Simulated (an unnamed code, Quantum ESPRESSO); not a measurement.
# 2H-ZrCl2, 1 layer: capacitance across a vacuum gap, part 3 of 4

Wanted: the capacitance of 2H-ZrCl2, 1 layer by the effective screening medium.

Quantum ESPRESSO 7.5; plane-wave DFT, PBEsol, GBRV ultrasoft pseudopotentials; geometry by the unnamed code with PAW datasets.

So far: The starting structure; Relaxation with the unnamed code; SCF with pw.x: charge -0.0329 e a cell; Ground state: charge -0.0165 e.

### 5. Ground state

Input file q2.in:

```
&control
  prefix = 'q2'
  outdir = './out'
  pseudo_dir = './pseudo'
  calculation = 'scf'
  tprnfor = .true.
/
&system
  ibrav = 0
  nat = 3
  ntyp = 2
  ecutwfc = 40
  ecutrho = 200
  occupations = 'smearing'
  smearing = 'fd'
  degauss = 0.004
  assume_isolated = 'esm'
  esm_bc = 'bc3'
  tot_charge = 0.0
/
&electrons
  conv_thr = 1e-08
  mixing_beta = 0.4
  electron_maxstep = 120
  mixing_mode = 'local-TF'
  startingpot = 'file'
/
ATOMIC_SPECIES
  Cl  35.4500  cl_pbesol_v1.4.uspp.F.UPF
  Zr  91.2240  zr_pbesol_v1.uspp.F.UPF
CELL_PARAMETERS angstrom
  3.41268871552954 0.00000000000000 0.00000000000000
  -1.70634435776477 2.95547512285707 0.00000000000000
  0.00000000000000 0.00000000000000 19.50845345990000
ATOMIC_POSITIONS crystal
  Cl  0.333333333333 0.666666666667 -0.036488991717
  Zr  0.000000000000 -0.000000000000 0.051259770168
  Cl  0.333333333333 0.666666666667 0.139008650905
K_POINTS automatic
  30 30 1 0 0 0
```

Command:

```console
$ cp -r out/q1.save out/q2.save
$ OMP_NUM_THREADS=1 mpirun -n 4 pw.x -nk 4 -in q2.in > q2.out
```

What it wrote:

```text
[banner, memory and clock lines left out]
Program PWSCF v.7.5 starts
[...]
Message from routine setup:
[...]
number of electrons       =        26.00
     number of Kohn-Sham states=           17
     kinetic-energy cutoff     =      40.0000  Ry
     charge density cutoff     =     200.0000  Ry
[...]
number of k points=    91  Fermi-Dirac smearing, width (Ry)=  0.0040
[...]
Dense  grid:    63555 G-vectors     FFT dimensions: (  30,  30, 180)
[...]
The initial density is read from file :
[...]
negative rho (up, down):  8.857E-02 0.000E+00
     Starting wfcs are   21 randomized atomic wfcs
[...]
negative rho (up, down):  8.865E-02 0.000E+00
[...]
estimated scf accuracy    <       0.00480586 Ry
[...]
negative rho (up, down):  8.930E-02 0.000E+00
[...]
estimated scf accuracy    <       0.00363232 Ry
[...]
negative rho (up, down):  8.881E-02 0.000E+00
[...]
estimated scf accuracy    <       0.00043677 Ry
[...]
negative rho (up, down):  8.862E-02 0.000E+00
[...]
estimated scf accuracy    <       0.00014498 Ry
[...]
negative rho (up, down):  8.841E-02 0.000E+00
[...]
estimated scf accuracy    <       0.00003565 Ry
[...]
negative rho (up, down):  8.844E-02 0.000E+00
[...]
estimated scf accuracy    <       0.00001390 Ry
[...]
negative rho (up, down):  8.842E-02 0.000E+00
[...]
estimated scf accuracy    <       0.00001152 Ry
[...]
negative rho (up, down):  8.847E-02 0.000E+00
[...]
estimated scf accuracy    <       0.00001389 Ry
[...]
negative rho (up, down):  8.845E-02 0.000E+00
[...]
estimated scf accuracy    <       0.00000589 Ry
[...]
negative rho (up, down):  8.864E-02 0.000E+00
[...]
estimated scf accuracy    <       0.00000790 Ry
[...]
negative rho (up, down):  8.864E-02 0.000E+00
[...]
estimated scf accuracy    <       0.00000154 Ry
[...]
negative rho (up, down):  8.868E-02 0.000E+00
[...]
estimated scf accuracy    <       0.00000192 Ry
[...]
negative rho (up, down):  8.866E-02 0.000E+00
[...]
estimated scf accuracy    <       0.00000050 Ry
[...]
negative rho (up, down):  8.865E-02 0.000E+00
[...]
estimated scf accuracy    <       0.00000024 Ry
[...]
negative rho (up, down):  8.865E-02 0.000E+00
[...]
estimated scf accuracy    <       0.00000016 Ry
[...]
negative rho (up, down):  8.866E-02 0.000E+00
[...]
estimated scf accuracy    <       0.00000005 Ry
[...]
negative rho (up, down):  8.868E-02 0.000E+00
[...]
the Fermi energy is    -3.6156 ev
!    total energy              =    -165.92304314 Ry
     estimated scf accuracy    <          7.3E-09 Ry
     smearing contrib. (-TS)   =      -0.00000054 Ry
     internal energy E=F+TS    =    -165.92304260 Ry
[...]
one-electron contribution =   -7132.81786532 Ry
     hartree contribution      =    3563.77075508 Ry
     xc contribution           =     -36.45867927 Ry
     ewald contribution        =    3439.58274692 Ry
     convergence has been achieved in  17 iterations
     negative rho (up, down):  8.868E-02 0.000E+00
[...]
Total force =     0.019866     Total SCF correction =     0.000298
[...]
```

Hardware: 4 MPI ranks of Arm Neoverse V1, shared host.

Read from the output:

- Fermi energy: -3.616 eV
- vacuum line at the lower end of the cell, over the Fermi level: 3.616 eV
- slope of the potential above: 3.62e-6 eV/Å
- vacuum line at the upper end of the cell, over the Fermi level: 3.616 eV

The run needed 17 iterations to bring the estimated error under 1e-08 Ry.

The electrode's potential over the Fermi level goes from 1.339 to 3.616 eV, the far face's from 3.216 to 3.616 eV. The neutral sheet has a gap, in which the smearing places the Fermi level.

### 6. Self-consistent run: charge 0.0165 e

q3.in is the input of step 5 with these lines changed:

```diff
@@ -1,3 +1,3 @@
 &control
-  prefix = 'q2'
+  prefix = 'q3'
   outdir = './out'
@@ -18,3 +18,3 @@
   esm_bc = 'bc3'
-  tot_charge = 0.0
+  tot_charge = 0.0165
 /
```

Command:

```console
$ cp -r out/q2.save out/q3.save
$ OMP_NUM_THREADS=1 mpirun -n 4 pw.x -nk 4 -in q3.in > q3.out
```

What it wrote:

```text
[banner, memory and clock lines left out]
Program PWSCF v.7.5 starts
[...]
Message from routine setup:
[...]
number of electrons       =        25.98
     number of Kohn-Sham states=           17
     kinetic-energy cutoff     =      40.0000  Ry
     charge density cutoff     =     200.0000  Ry
[...]
number of k points=    91  Fermi-Dirac smearing, width (Ry)=  0.0040
[...]
Dense  grid:    63555 G-vectors     FFT dimensions: (  30,  30, 180)
[...]
The initial density is read from file :
[...]
negative rho (up, down):  8.862E-02 0.000E+00
     Starting wfcs are   21 randomized atomic wfcs
[...]
negative rho (up, down):  8.870E-02 0.000E+00
[...]
estimated scf accuracy    <       0.00472994 Ry
[...]
negative rho (up, down):  8.937E-02 0.000E+00
[...]
estimated scf accuracy    <       0.00356301 Ry
[...]
negative rho (up, down):  8.889E-02 0.000E+00
[...]
estimated scf accuracy    <       0.00044199 Ry
[...]
negative rho (up, down):  8.869E-02 0.000E+00
[...]
estimated scf accuracy    <       0.00015888 Ry
[...]
negative rho (up, down):  8.845E-02 0.000E+00
[...]
estimated scf accuracy    <       0.00003654 Ry
[...]
negative rho (up, down):  8.848E-02 0.000E+00
[...]
estimated scf accuracy    <       0.00001642 Ry
[...]
negative rho (up, down):  8.848E-02 0.000E+00
[...]
estimated scf accuracy    <       0.00001161 Ry
[...]
negative rho (up, down):  8.850E-02 0.000E+00
[...]
estimated scf accuracy    <       0.00001286 Ry
[...]
negative rho (up, down):  8.851E-02 0.000E+00
[...]
estimated scf accuracy    <       0.00000645 Ry
[...]
negative rho (up, down):  8.862E-02 0.000E+00
[...]
estimated scf accuracy    <       0.00000618 Ry
[...]
negative rho (up, down):  8.861E-02 0.000E+00
[...]
estimated scf accuracy    <       0.00000114 Ry
[...]
negative rho (up, down):  8.861E-02 0.000E+00
[...]
estimated scf accuracy    <       0.00000116 Ry
[...]
negative rho (up, down):  8.859E-02 0.000E+00
[...]
estimated scf accuracy    <       0.00000126 Ry
[...]
negative rho (up, down):  8.867E-02 0.000E+00
[...]
estimated scf accuracy    <       0.00000135 Ry
[...]
negative rho (up, down):  8.869E-02 0.000E+00
[...]
estimated scf accuracy    <       0.00000064 Ry
[...]
negative rho (up, down):  8.868E-02 0.000E+00
[...]
estimated scf accuracy    <       0.00000010 Ry
[...]
negative rho (up, down):  8.868E-02 0.000E+00
[...]
estimated scf accuracy    <       0.00000007 Ry
[...]
negative rho (up, down):  8.868E-02 0.000E+00
[...]
estimated scf accuracy    <       0.00000008 Ry
[...]
negative rho (up, down):  8.868E-02 0.000E+00
[...]
estimated scf accuracy    <       0.00000004 Ry
[...]
negative rho (up, down):  8.869E-02 0.000E+00
[...]
estimated scf accuracy    <       0.00000011 Ry
[...]
negative rho (up, down):  8.870E-02 0.000E+00
[...]
estimated scf accuracy    <       0.00000016 Ry
[...]
negative rho (up, down):  8.871E-02 0.000E+00
[...]
the Fermi energy is    -5.9515 ev
!    total energy              =    -165.91704834 Ry
     estimated scf accuracy    <          8.8E-09 Ry
     smearing contrib. (-TS)   =      -0.00015918 Ry
     internal energy E=F+TS    =    -165.91688916 Ry
[...]
one-electron contribution =   -7129.24590034 Ry
     hartree contribution      =    3560.19434346 Ry
     xc contribution           =     -36.44807920 Ry
     ewald contribution        =    3439.58274692 Ry
     convergence has been achieved in  22 iterations
     negative rho (up, down):  8.871E-02 0.000E+00
[...]
Total force =     0.020322     Total SCF correction =     0.000280
[...]
```

This step gave:

```
Fermi energy                                                   : -5.952 eV
vacuum line at the lower end of the cell, over the Fermi level : 4.061 eV
slope of the potential above                                   : 0.2953 eV/Å
vacuum line at the upper end of the cell, over the Fermi level : 5.951 eV
```

The electrode's potential over the Fermi level goes from 3.616 to 5.951 eV, the far face's from 3.616 to 4.061 eV. The neutral sheet has a gap, in which the smearing places the Fermi level.

### 7. SCF with pw.x: charge 0.0329 e

q4.in is the input of step 6 with these lines changed:

```diff
@@ -1,3 +1,3 @@
 &control
-  prefix = 'q3'
+  prefix = 'q4'
   outdir = './out'
@@ -18,3 +18,3 @@
   esm_bc = 'bc3'
-  tot_charge = 0.0165
+  tot_charge = 0.0329
 /
```

Command:

```console
$ cp -r out/q3.save out/q4.save
$ OMP_NUM_THREADS=1 mpirun -n 4 pw.x -nk 4 -in q4.in > q4.out
```

What it wrote:

```text
[banner, memory and clock lines left out]
Program PWSCF v.7.5 starts
[...]
Message from routine setup:
[...]
number of electrons       =        25.97
     number of Kohn-Sham states=           17
     kinetic-energy cutoff     =      40.0000  Ry
     charge density cutoff     =     200.0000  Ry
[...]
number of k points=    91  Fermi-Dirac smearing, width (Ry)=  0.0040
[...]
Dense  grid:    63555 G-vectors     FFT dimensions: (  30,  30, 180)
[...]
The initial density is read from file :
[...]
negative rho (up, down):  8.866E-02 0.000E+00
     Starting wfcs are   21 randomized atomic wfcs
[...]
negative rho (up, down):  8.873E-02 0.000E+00
[...]
estimated scf accuracy    <       0.00468006 Ry
[...]
negative rho (up, down):  8.937E-02 0.000E+00
[...]
estimated scf accuracy    <       0.00350519 Ry
[...]
negative rho (up, down):  8.893E-02 0.000E+00
[...]
estimated scf accuracy    <       0.00043596 Ry
[...]
negative rho (up, down):  8.873E-02 0.000E+00
[...]
estimated scf accuracy    <       0.00015807 Ry
[...]
negative rho (up, down):  8.848E-02 0.000E+00
[...]
estimated scf accuracy    <       0.00003719 Ry
[...]
negative rho (up, down):  8.851E-02 0.000E+00
[...]
estimated scf accuracy    <       0.00001866 Ry
[...]
negative rho (up, down):  8.851E-02 0.000E+00
[...]
estimated scf accuracy    <       0.00001242 Ry
[...]
negative rho (up, down):  8.856E-02 0.000E+00
[...]
estimated scf accuracy    <       0.00001264 Ry
[...]
negative rho (up, down):  8.860E-02 0.000E+00
[...]
estimated scf accuracy    <       0.00000689 Ry
[...]
negative rho (up, down):  8.870E-02 0.000E+00
[...]
estimated scf accuracy    <       0.00000486 Ry
[...]
negative rho (up, down):  8.870E-02 0.000E+00
[...]
estimated scf accuracy    <       0.00000414 Ry
[...]
negative rho (up, down):  8.870E-02 0.000E+00
[...]
estimated scf accuracy    <       0.00000159 Ry
[...]
negative rho (up, down):  8.871E-02 0.000E+00
[...]
estimated scf accuracy    <       0.00000080 Ry
[...]
negative rho (up, down):  8.874E-02 0.000E+00
[...]
estimated scf accuracy    <       0.00000054 Ry
[...]
negative rho (up, down):  8.873E-02 0.000E+00
[...]
estimated scf accuracy    <       0.00000015 Ry
[...]
negative rho (up, down):  8.873E-02 0.000E+00
[...]
estimated scf accuracy    <       0.00000006 Ry
[...]
negative rho (up, down):  8.875E-02 0.000E+00
[...]
estimated scf accuracy    <       0.00000007 Ry
[...]
negative rho (up, down):  8.875E-02 0.000E+00
[...]
estimated scf accuracy    <       0.00000005 Ry
[...]
negative rho (up, down):  8.875E-02 0.000E+00
[...]
estimated scf accuracy    <       0.00000012 Ry
[...]
negative rho (up, down):  8.875E-02 0.000E+00
[...]
estimated scf accuracy    <       0.00000010 Ry
[...]
negative rho (up, down):  8.875E-02 0.000E+00
[...]
estimated scf accuracy    <       0.00000009 Ry
[...]
negative rho (up, down):  8.875E-02 0.000E+00
[...]
estimated scf accuracy    <       0.00000011 Ry
[...]
negative rho (up, down):  8.875E-02 0.000E+00
[...]
estimated scf accuracy    <       0.00000010 Ry
[...]
negative rho (up, down):  8.874E-02 0.000E+00
[...]
estimated scf accuracy    <       0.00000011 Ry
[...]
negative rho (up, down):  8.875E-02 0.000E+00
[...]
the Fermi energy is    -7.8922 ev
!    total energy              =    -165.90870360 Ry
     estimated scf accuracy    <          9.1E-09 Ry
     smearing contrib. (-TS)   =      -0.00023492 Ry
     internal energy E=F+TS    =    -165.90846868 Ry
[...]
one-electron contribution =   -7125.68842472 Ry
     hartree contribution      =    3556.63471375 Ry
     xc contribution           =     -36.43750463 Ry
     ewald contribution        =    3439.58274692 Ry
     convergence has been achieved in  25 iterations
     negative rho (up, down):  8.875E-02 0.000E+00
[...]
Total force =     0.021002     Total SCF correction =     0.000345
[...]
```

This step gave:

```
Fermi energy                                                   : -7.892 eV
vacuum line at the lower end of the cell, over the Fermi level : 4.118 eV
slope of the potential above                                   : 0.5888 eV/Å
vacuum line at the upper end of the cell, over the Fermi level : 7.891 eV
```

The electrode's potential over the Fermi level goes from 5.951 to 7.891 eV, the far face's from 4.061 to 4.118 eV.

### 8. SCF with pw.x: charge 0.0659 e

q5.in is the input of step 7 with these lines changed:

```diff
@@ -1,3 +1,3 @@
 &control
-  prefix = 'q4'
+  prefix = 'q5'
   outdir = './out'
@@ -18,3 +18,3 @@
   esm_bc = 'bc3'
-  tot_charge = 0.0329
+  tot_charge = 0.0659
 /
```

Command:

```console
$ cp -r out/q4.save out/q5.save
$ OMP_NUM_THREADS=1 mpirun -n 4 pw.x -nk 4 -in q5.in > q5.out
```

What it wrote:

```text
[banner, memory and clock lines left out]
Program PWSCF v.7.5 starts
[...]
Message from routine setup:
[...]
number of electrons       =        25.93
     number of Kohn-Sham states=           17
     kinetic-energy cutoff     =      40.0000  Ry
     charge density cutoff     =     200.0000  Ry
[...]
number of k points=    91  Fermi-Dirac smearing, width (Ry)=  0.0040
[...]
Dense  grid:    63555 G-vectors     FFT dimensions: (  30,  30, 180)
[...]
The initial density is read from file :
[...]
negative rho (up, down):  8.864E-02 0.000E+00
     Starting wfcs are   21 randomized atomic wfcs
[...]
negative rho (up, down):  8.875E-02 0.000E+00
[...]
estimated scf accuracy    <       0.01993128 Ry
[...]
negative rho (up, down):  8.995E-02 0.000E+00
[...]
estimated scf accuracy    <       0.01448215 Ry
[...]
negative rho (up, down):  8.980E-02 0.000E+00
[...]
estimated scf accuracy    <       0.00198229 Ry
[...]
negative rho (up, down):  8.923E-02 0.000E+00
[...]
estimated scf accuracy    <       0.00068917 Ry
[...]
negative rho (up, down):  8.857E-02 0.000E+00
[...]
estimated scf accuracy    <       0.00012636 Ry
[...]
negative rho (up, down):  8.860E-02 0.000E+00
[...]
estimated scf accuracy    <       0.00073710 Ry
[...]
negative rho (up, down):  8.859E-02 0.000E+00
[...]
estimated scf accuracy    <       0.00042720 Ry
[...]
negative rho (up, down):  8.857E-02 0.000E+00
[...]
estimated scf accuracy    <       0.00033923 Ry
[...]
negative rho (up, down):  8.865E-02 0.000E+00
[...]
estimated scf accuracy    <       0.00031861 Ry
[...]
negative rho (up, down):  8.863E-02 0.000E+00
[...]
estimated scf accuracy    <       0.00015173 Ry
[...]
negative rho (up, down):  8.866E-02 0.000E+00
[...]
estimated scf accuracy    <       0.00002203 Ry
[...]
negative rho (up, down):  8.864E-02 0.000E+00
[...]
estimated scf accuracy    <       0.00002904 Ry
[...]
negative rho (up, down):  8.864E-02 0.000E+00
[...]
estimated scf accuracy    <       0.00001387 Ry
[...]
negative rho (up, down):  8.872E-02 0.000E+00
[...]
estimated scf accuracy    <       0.00004096 Ry
[...]
negative rho (up, down):  8.871E-02 0.000E+00
[...]
estimated scf accuracy    <       0.00003629 Ry
[...]
negative rho (up, down):  8.871E-02 0.000E+00
[...]
estimated scf accuracy    <       0.00001802 Ry
[...]
negative rho (up, down):  8.872E-02 0.000E+00
[...]
estimated scf accuracy    <       0.00000854 Ry
[...]
negative rho (up, down):  8.874E-02 0.000E+00
[...]
estimated scf accuracy    <       0.00000448 Ry
[...]
negative rho (up, down):  8.879E-02 0.000E+00
[...]
estimated scf accuracy    <       0.00000012 Ry
[...]
negative rho (up, down):  8.879E-02 0.000E+00
[...]
estimated scf accuracy    <       0.00000027 Ry
[...]
negative rho (up, down):  8.879E-02 0.000E+00
[...]
estimated scf accuracy    <       0.00000014 Ry
[...]
negative rho (up, down):  8.881E-02 0.000E+00
[...]
estimated scf accuracy    <       0.00000010 Ry
[...]
negative rho (up, down):  8.882E-02 0.000E+00
[...]
estimated scf accuracy    <       0.00000007 Ry
[...]
negative rho (up, down):  8.882E-02 0.000E+00
[...]
estimated scf accuracy    <       0.00000004 Ry
[...]
negative rho (up, down):  8.882E-02 0.000E+00
[...]
estimated scf accuracy    <       0.00000001 Ry
[...]
negative rho (up, down):  8.882E-02 0.000E+00
[...]
the Fermi energy is   -11.7747 ev
!    total energy              =    -165.88485058 Ry
     estimated scf accuracy    <          4.5E-09 Ry
     smearing contrib. (-TS)   =      -0.00033133 Ry
     internal energy E=F+TS    =    -165.88451925 Ry
[...]
one-electron contribution =   -7118.49028804 Ry
     hartree contribution      =    3549.43868919 Ry
     xc contribution           =     -36.41566732 Ry
     ewald contribution        =    3439.58274692 Ry
     convergence has been achieved in  26 iterations
     negative rho (up, down):  8.882E-02 0.000E+00
[...]
Total force =     0.022423     Total SCF correction =     0.000208
[...]
```

This step gave:

| Quantity | Value |
| --- | --- |
| Fermi energy | -11.77 eV |
| vacuum line at the lower end of the cell, over the Fermi level | 4.189 eV |
| slope of the potential above | 1.179 eV/Å |
| vacuum line at the upper end of the cell, over the Fermi level | 11.77 eV |

The electrode's potential over the Fermi level goes from 7.891 to 11.772 eV, the far face's from 4.118 to 4.189 eV.

Gauss's law asks for a slope of 180.95 q/A = 1.182 eV/Å in the gap; the run gives 1.179.

Each curve counts from the Fermi level of its own run.

The potential energy (potential at -0.0165 e) oscillates, so the rows of the table below give means over windows of 1 Å about each position, cut where the curve ends. Its maxima inside the range that stand out by 2 % of the span (Å: eV): 0.0: -5.38, 1.9: -5.43, 4.5: 2.78. Its minima: -0.7: -15.4, 1.0: -24.8, 2.7: -15.5.

The runs together. Potential energy against z; means over each step:

```
z (Å)  potential at -0.0165 e (eV)  potential at 0 e (eV)  potential at 0.0165 e (eV)  potential at 0.0329 e (eV)  potential at 0.0659 e (eV)
   -9                         3.22                   3.62                        4.06                        4.12                        4.19
   -8                         3.22                   3.62                        4.06                        4.12                        4.19
   -7                         3.22                   3.62                        4.06                        4.12                        4.19
   -6                         3.22                   3.62                        4.06                        4.12                        4.19
   -5                         3.22                   3.62                        4.06                        4.12                        4.19
   -4                         3.21                   3.61                        4.06                        4.12                        4.19
   -3                         3.19                   3.59                        4.03                        4.09                        4.16
   -2                         2.34                   2.74                        3.18                        3.24                        3.31
   -1                        -9.24                  -8.83                       -8.39                       -8.33                       -8.26
    0                        -8.43                  -8.02                       -7.58                       -7.52                       -7.46
    1                        -20.5                  -20.1                       -19.7                       -19.6                       -19.5
    2                        -8.46                  -8.01                       -7.53                       -7.44                       -7.30
    3                        -9.32                  -8.83                       -8.31                       -8.17                       -7.93
    4                         2.12                   2.74                        3.41                        3.69                        4.23
    5                         2.71                   3.59                        4.52                        5.06                        6.14
    6                         2.45                   3.61                        4.84                        5.67                        7.33
    7                         2.15                   3.62                        5.14                        6.27                        8.52
    8                         1.86                   3.62                        5.43                        6.86                        9.70
    9                         1.56                   3.62                        5.73                        7.45                        10.9
```

(Continued in part 4 of 4.)

[Logs are printed without paths, hosts, clocks, repeated set-up lines and the standing remarks that a program may print on its own settings, such as how far it seeks lower states.]

[Hosts, paths, dates, database ids (printed as entryN), source tags and the programs' standing remarks are cut or masked in the printed files.]

[Maps of the electrostatic potential energy from the unnamed code leave out the sawtooth potential of an applied field or a dipole correction, so their vacuum need not be flat; planar profiles and work functions include it.]
